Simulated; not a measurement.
**What do other settings change for wurtzite SiC, size series (72 atoms)?**

The cell holds 72 atoms: 36 Si and 36 C. Its edges and angles: a = 9.228 Å, b = 9.228 Å, c = 10.096 Å, α = 90.0°, β = 90.0°, γ = 120.0°. It derives from SiC (wurtzite), repeated 3×3×2. Wurtzite SiC (a = 3.076 Å, c = 5.048 Å), 3 x 3 x 2 conventional cells; every coordinate displaced by a Gaussian of 0.08 Å.

Geometry: as in the input.

Reference run: Kohn-Sham DFT, PBE, PAW (set soft_2), plane waves, cutoff 420 eV, Γ point, fixed occupations.

```
r.m.s. force component                           : 2.613 eV/Å
pressure                                         : 11.33 GPa
gap (highest filled to lowest empty level) : 1.337 eV
SCF cycles                                       : 8
time                                             : 5.3 s on 4 threads of Arm Neoverse V2, shared host
```

Variants, in no order:
A. cutoff 500 eV
B. functional r2SCAN (500 eV)
C. k-mesh 2×2×2
D. dispersion D3(BJ)+ATM

**Question.** Rank the variants by how far their forces lie from the reference's, least first.

A, D, B, C.

| variant | Δ force, r.m.s. (meV/Å) | share of r.m.s. force (%) |
| --- | --- | --- |
| A. cutoff 500 eV | 0.647 | 0.0248 |
| D. dispersion D3(BJ)+ATM | 10.6 | 0.406 |
| B. functional r2SCAN (500 eV) | 85.5 | 3.27 |
| C. k-mesh 2×2×2 | 131 | 5.01 |

[Logs are printed without paths, hosts, clocks, repeated set-up lines and the standing remarks that a program may print on its own settings, such as how far it seeks lower states.]

[Hosts, paths, dates, database ids (printed as entryN), source tags and the programs' standing remarks are cut or masked in the printed files.]
